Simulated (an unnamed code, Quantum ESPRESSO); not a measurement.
# Screening and band shifts of 1T-SrClBr, 1 layer, part 2 of 6

Aim: how 1T-SrClBr, 1 layer screens a field along its normal, and what the field does to its bands.

Quantum ESPRESSO 7.5; plane-wave DFT, LDA, GBRV ultrasoft pseudopotentials; geometry and cross-check by the unnamed code with PAW datasets.

So far: The starting structure; Relaxation with the unnamed code.

### 3. Ground state: no field

The zero-field run is the reference. tefield and dipfield are on already, so that all runs share k-points and boundary.

Level of this step: plane-wave DFT, LDA, GBRV ultrasoft pseudopotentials (Quantum ESPRESSO 7.5).

f0.in reads:

```
&control
  prefix = 'f0'
  outdir = './out'
  pseudo_dir = './pseudo'
  calculation = 'scf'
  tprnfor = .true.
  tefield = .true.
  dipfield = .true.
/
&system
  ibrav = 0
  nat = 3
  ntyp = 3
  ecutwfc = 40
  ecutrho = 200
  occupations = 'smearing'
  smearing = 'fd'
  degauss = 0.004
  edir = 3
  emaxpos = 0.97
  eopreg = 0.04
  eamp = 0.0
/
&electrons
  conv_thr = 1e-09
  mixing_beta = 0.4
  electron_maxstep = 120
  mixing_mode = 'plain'
/
ATOMIC_SPECIES
  Br  79.9040  br_lda_v1.4.uspp.F.UPF
  Sr  87.6200  sr_lda_v1.uspp.F.UPF
  Cl  35.4500  cl_lda_v1.4.uspp.F.UPF
CELL_PARAMETERS angstrom
  4.51643429986796 -0.00000000000000 0.00000000000000
  -2.25821714993398 3.91134683820904 0.00000000000000
  0.00000000000000 0.00000000000000 20.57012226010000
ATOMIC_POSITIONS crystal
  Br  0.666666666667 0.333333333333 0.428105419368
  Sr  -0.000000000000 0.000000000000 0.506692241831
  Cl  0.333333333333 0.666666666667 0.572512601701
K_POINTS automatic
  6 6 1 0 0 0
```

Started as:

```
$ OMP_NUM_THREADS=1 mpirun -n 2 pw.x -nk 2 -in f0.in > f0.out
```

What it wrote:

```text
Program PWSCF v.7.5 starts
[citation notice left out]

     Parallel version (MPI & OpenMP), running on       2 processor cores
     Number of MPI processes:                 2
     Threads/MPI process:                     1

     MPI processes distributed on     1 nodes
[...]
Current dimensions of program PWSCF are:
     Max number of different atomic species (ntypx) = 10
     Max number of k-points (npk) =  40000
     Max angular momentum in pseudopotentials (lmaxx) =  4
     Presently no symmetry can be used with electric field

     K-points division:     npool     =       2
     Subspace diagonalization in iterative solution of the eigenvalue problem:
     a serial algorithm will be used

     G-vector sticks info
     --------------------
     sticks:   dense  smooth     PW     G-vecs:    dense   smooth      PW
     Sum        1003     805    253               117109    83929   14643

     Using Slab Decomposition

     bravais-lattice index     =            0
     lattice parameter (alat)  =       8.5348  a.u.
     unit-cell volume          =    2452.1978 (a.u.)^3
     number of atoms/cell      =            3
     number of atomic types    =            3
     number of electrons       =        24.00
     number of Kohn-Sham states=           16
     kinetic-energy cutoff     =      40.0000  Ry
     charge density cutoff     =     200.0000  Ry
     scf convergence threshold =      1.0E-09
     mixing beta               =       0.4000
     number of iterations used =            8  plain     mixing
     Exchange-correlation=  SLA  PZ   NOGX NOGC
                           (   1   1   0   0   0   0   0)

     celldm(1)=   8.534824  celldm(2)=   0.000000  celldm(3)=   0.000000
     celldm(4)=   0.000000  celldm(5)=   0.000000  celldm(6)=   0.000000

     crystal axes: (cart. coord. in units of alat)
               a(1) = (   1.000000  -0.000000   0.000000 )
               a(2) = (  -0.500000   0.866025   0.000000 )
               a(3) = (   0.000000   0.000000   4.554505 )

     reciprocal axes: (cart. coord. in units 2 pi/alat)
               b(1) = (  1.000000  0.577350 -0.000000 )
               b(2) = (  0.000000  1.154701 -0.000000 )
               b(3) = ( -0.000000 -0.000000  0.219563 )

     PseudoPot. # 1 for Br read from file:
     ./pseudo/br_lda_v1.4.uspp.F.UPF
     Pseudo is Ultrasoft + core correction, Zval =  7.0
     Generated by new atomic code, or converted to UPF format
     Using radial grid of  879 points,  6 beta functions with:
                l(1) =   0
                l(2) =   0
                l(3) =   1
                l(4) =   1
                l(5) =   2
                l(6) =   2
     Q(r) pseudized with  8 coefficients,  rinner =    1.100   1.100   1.100
                                                       1.100   1.100

     PseudoPot. # 2 for Sr read from file:
     ./pseudo/sr_lda_v1.uspp.F.UPF
     Pseudo is Ultrasoft + core correction, Zval = 10.0
     Generated by new atomic code, or converted to UPF format
     Using radial grid of  883 points,  6 beta functions with:
                l(1) =   0
                l(2) =   0
                l(3) =   1
                l(4) =   1
                l(5) =   2
                l(6) =   2
     Q(r) pseudized with  6 coefficients,  rinner =    1.400   1.400   1.400
                                                       1.400   1.400

     PseudoPot. # 3 for Cl read from file:
     ./pseudo/cl_lda_v1.4.uspp.F.UPF
     Pseudo is Ultrasoft + core correction, Zval =  7.0
     Generated by new atomic code, or converted to UPF format
     Using radial grid of  909 points,  6 beta functions with:
                l(1) =   0
                l(2) =   0
                l(3) =   1
                l(4) =   1
                l(5) =   2
                l(6) =   2
     Q(r) pseudized with  8 coefficients,  rinner =    1.300   1.300   1.300
                                                       1.300   1.300

     atomic species   valence    mass     pseudopotential
     Br                7.00    79.90400     Br( 1.00)
     Sr               10.00    87.62000     Sr( 1.00)
     Cl                7.00    35.45000     Cl( 1.00)

     No symmetry found

   Cartesian axes

     site n.     atom                  positions (alat units)
         1        Br     tau(   1) = (   0.5000000   0.2886751   1.9498082  )
         2        Sr     tau(   2) = (   0.0000000   0.0000000   2.3077323  )
         3        Cl     tau(   3) = (  -0.0000000   0.5773503   2.6075115  )

     number of k points=    20  Fermi-Dirac smearing, width (Ry)=  0.0040
                       cart. coord. in units 2pi/alat
        k(    1) = (   0.0000000   0.0000000   0.0000000), wk =   0.0555556
        k(    2) = (   0.0000000   0.1924501   0.0000000), wk =   0.1111111
        k(    3) = (   0.0000000   0.3849002   0.0000000), wk =   0.1111111
        k(    4) = (   0.0000000  -0.5773503   0.0000000), wk =   0.0555556
        k(    5) = (   0.1666667   0.0962250   0.0000000), wk =   0.1111111
        k(    6) = (   0.1666667   0.2886751   0.0000000), wk =   0.1111111
        k(    7) = (   0.1666667   0.4811252   0.0000000), wk =   0.1111111
        k(    8) = (   0.1666667  -0.4811252   0.0000000), wk =   0.1111111
        k(    9) = (   0.1666667  -0.2886751   0.0000000), wk =   0.1111111
        k(   10) = (   0.1666667  -0.0962250   0.0000000), wk =   0.1111111
[...]
k(   20) = (  -0.5000000  -0.8660254   0.0000000), wk =   0.0555556

     Dense  grid:   117109 G-vectors     FFT dimensions: (  40,  40, 180)

     Smooth grid:    83929 G-vectors     FFT dimensions: (  36,  36, 160)

     Initial potential from superposition of free atoms

     starting charge      23.9729, renormalised to      24.0000

     negative rho (up, down):  7.791E-02 0.000E+00

     Adding external electric field

     Computed dipole along edir(3) :
        Dipole                0.0039 Ry au,          0.0099 Debye
        Dipole field          0.0000 Ry au,

        Potential amp.       -0.0015 Ry
        Total length         37.3170 bohr

     Starting wfcs are   21 randomized atomic wfcs

     Self-consistent Calculation

     iteration #  1     ecut=    40.00 Ry     beta= 0.40
     Davidson diagonalization with overlap
     ethr =  1.00E-02,  avg # of iterations =  3.0

     Threshold (ethr) on eigenvalues was too large:
     Diagonalizing with lowered threshold

     Davidson diagonalization with overlap
     ethr =  5.31E-04,  avg # of iterations =  1.9

     negative rho (up, down):  7.865E-02 0.000E+00

     Adding external electric field

     Computed dipole along edir(3) :
        Dipole                0.0620 Ry au,          0.1576 Debye
        Dipole field          0.0003 Ry au,

        Potential amp.       -0.0237 Ry
        Total length         37.3170 bohr

     total energy              =    -150.52549075 Ry
     estimated scf accuracy    <       0.12415216 Ry

     iteration #  2     ecut=    40.00 Ry     beta= 0.40
[...]
negative rho (up, down):  7.919E-02 0.000E+00

[...]
Dipole                0.0605 Ry au,          0.1539 Debye
[...]
total energy              =    -150.54108658 Ry
     estimated scf accuracy    <       0.01143473 Ry

     iteration #  3     ecut=    40.00 Ry     beta= 0.40
[...]
negative rho (up, down):  7.959E-02 0.000E+00

[...]
Dipole                0.0757 Ry au,          0.1924 Debye
[...]
total energy              =    -150.54245838 Ry
     estimated scf accuracy    <       0.00208248 Ry

     iteration #  4     ecut=    40.00 Ry     beta= 0.40
[...]
negative rho (up, down):  7.983E-02 0.000E+00

[...]
Dipole                0.0697 Ry au,          0.1772 Debye
[...]
total energy              =    -150.54258249 Ry
     estimated scf accuracy    <       0.00029845 Ry

     iteration #  5     ecut=    40.00 Ry     beta= 0.40
[...]
negative rho (up, down):  7.982E-02 0.000E+00

[...]
Dipole                0.0732 Ry au,          0.1860 Debye
[...]
total energy              =    -150.54260911 Ry
     estimated scf accuracy    <       0.00001103 Ry

     iteration #  6     ecut=    40.00 Ry     beta= 0.40
[...]
negative rho (up, down):  7.975E-02 0.000E+00

[...]
Dipole                0.0739 Ry au,          0.1877 Debye
[...]
total energy              =    -150.54261360 Ry
     estimated scf accuracy    <       0.00000160 Ry

     iteration #  7     ecut=    40.00 Ry     beta= 0.40
[...]
negative rho (up, down):  7.973E-02 0.000E+00

[...]
Dipole                0.0734 Ry au,          0.1865 Debye
[...]
total energy              =    -150.54261389 Ry
     estimated scf accuracy    <       0.00000013 Ry

     iteration #  8     ecut=    40.00 Ry     beta= 0.40
[...]
negative rho (up, down):  7.972E-02 0.000E+00

[...]
Dipole                0.0737 Ry au,          0.1872 Debye
[...]
total energy              =    -150.54261392 Ry
     estimated scf accuracy    <       0.00000004 Ry

     iteration #  9     ecut=    40.00 Ry     beta= 0.40
[...]
negative rho (up, down):  7.972E-02 0.000E+00

[...]
Dipole                0.0736 Ry au,          0.1871 Debye
[...]
End of self-consistent calculation

          k = 0.0000 0.0000 0.0000 ( 10501 PWs)   bands (ev):

   -37.8461 -20.0791 -19.8531 -19.8531 -17.8187 -17.2439  -6.6299  -6.3836
    -6.3836  -5.3138  -5.2008  -5.2008  -0.1715   1.0512   1.0512   1.3280

          k = 0.0000 0.1925 0.0000 ( 10509 PWs)   bands (ev):

   -37.8444 -20.0505 -19.9428 -19.8615 -17.7213 -17.2727  -6.6031  -6.4424
    -6.3480  -5.5004  -5.2773  -5.2148   0.3360   0.8240   1.3561   1.4795

          k = 0.0000 0.3849 0.0000 ( 10493 PWs)   bands (ev):

   -37.8412 -20.1220 -19.9642 -19.8781 -17.6358 -17.2483  -6.7842  -6.3627
    -6.2843  -5.7342  -5.4115  -5.2562   0.3591   1.5095   1.8297   2.0603

          k = 0.0000-0.5774 0.0000 ( 10474 PWs)   bands (ev):

   -37.8396 -20.1925 -19.9286 -19.8864 -17.6521 -17.1874  -6.9358  -6.2896
    -6.2574  -5.7069  -5.4689  -5.3671   0.2498   1.7619   2.2593   2.5293

          k = 0.1667 0.0962 0.0000 ( 10509 PWs)   bands (ev):

   -37.8444 -20.0505 -19.9428 -19.8615 -17.7213 -17.2727  -6.6031  -6.4424
    -6.3480  -5.5004  -5.2773  -5.2148   0.3360   0.8241   1.3561   1.4795

          k = 0.1667 0.2887 0.0000 ( 10479 PWs)   bands (ev):

   -37.8420 -20.0605 -19.9970 -19.8856 -17.6259 -17.2798  -6.6708  -6.4160
    -6.3146  -5.7054  -5.4241  -5.2125   0.7495   0.9877   1.4797   1.8091

[...]
the Fermi energy is    -1.8037 ev

!    total energy              =    -150.54261393 Ry
     estimated scf accuracy    <          9.9E-10 Ry
     smearing contrib. (-TS)   =      -0.00000000 Ry
     internal energy E=F+TS    =    -150.54261393 Ry

     The total energy is F=E-TS. E is the sum of the following terms:
     one-electron contribution =    -490.01352522 Ry
     hartree contribution      =     246.59678984 Ry
     xc contribution           =     -53.46057452 Ry
     ewald contribution        =     146.33466821 Ry
     electric field correction =       0.00002776 Ry

     convergence has been achieved in   9 iterations

     negative rho (up, down):  7.972E-02 0.000E+00

     Forces acting on atoms (cartesian axes, Ry/au):

     atom    1 type  1   force =     0.00000034    0.00000004    0.01474453
     atom    2 type  2   force =    -0.00000034   -0.00000009   -0.00112523
     atom    3 type  3   force =    -0.00000001    0.00000006   -0.01361931

     Total force =     0.020104     Total SCF correction =     0.000064

[...]
=------------------------------------------------------------------------------=
   JOB DONE.
=------------------------------------------------------------------------------=
[key lines of the parts left out:]
Dipole field          0.0004 Ry au,
```

Read from the output:

| Property | Result |
| --- | --- |
| free energy | -2048.2366 eV |
| Fermi energy | -1.804 eV |
| dipole along the normal | 0.03895 e·Å |
| valence top, on the run's zero | -5.201 eV |
| conduction bottom, on the run's zero | -0.1715 eV |
| gap by band count | 5.029 eV |

The run needed 9 iterations to bring the estimated error under 1e-09 Ry; the largest force on any atom, held or free, is 0.38 eV/Å.

### 4. Potential by pp.x

The vacuum level is read from the electrostatic potential (plot_num = 11), averaged over planes.

f0.pot.in reads:

```
&inputpp
  prefix = 'f0'
  outdir = './out'
  filplot = 'f0.pot.dat'
  plot_num = 11
/
```

Started as:

```
$ OMP_NUM_THREADS=1 mpirun -n 2 pp.x -in f0.pot.in > f0.pot.out
```

Numbers from this step:

```
slope of the potential above                                          : -3.11e-7 eV/Å
upper vacuum line continued to the top atoms, over the valence top    : 7.640 eV
slope of the potential below                                          : -8.44e-6 eV/Å
lower vacuum line continued to the bottom atoms, over the valence top : 8.039 eV
vacuum level at the upper face over the valence top of the mesh       : 7.640 eV
vacuum level at the lower face over the valence top of the mesh       : 8.039 eV
```

The vacuum is flat to 0.1 meV/Å, so its level is well defined. Inside the slab the curve depends on the local part of the pseudopotentials; only the vacuum level has a meaning of its own.

(Continued in part 3 of 6.)

[Logs are printed without paths, hosts, clocks, repeated set-up lines and the standing remarks that a program may print on its own settings, such as how far it seeks lower states.]

[Hosts, paths, dates, database ids (printed as entryN), source tags and the programs' standing remarks are cut or masked in the printed files.]

[Maps of the electrostatic potential energy from the unnamed code leave out the sawtooth potential of an applied field or a dipole correction, so their vacuum need not be flat; planar profiles and work functions include it.]
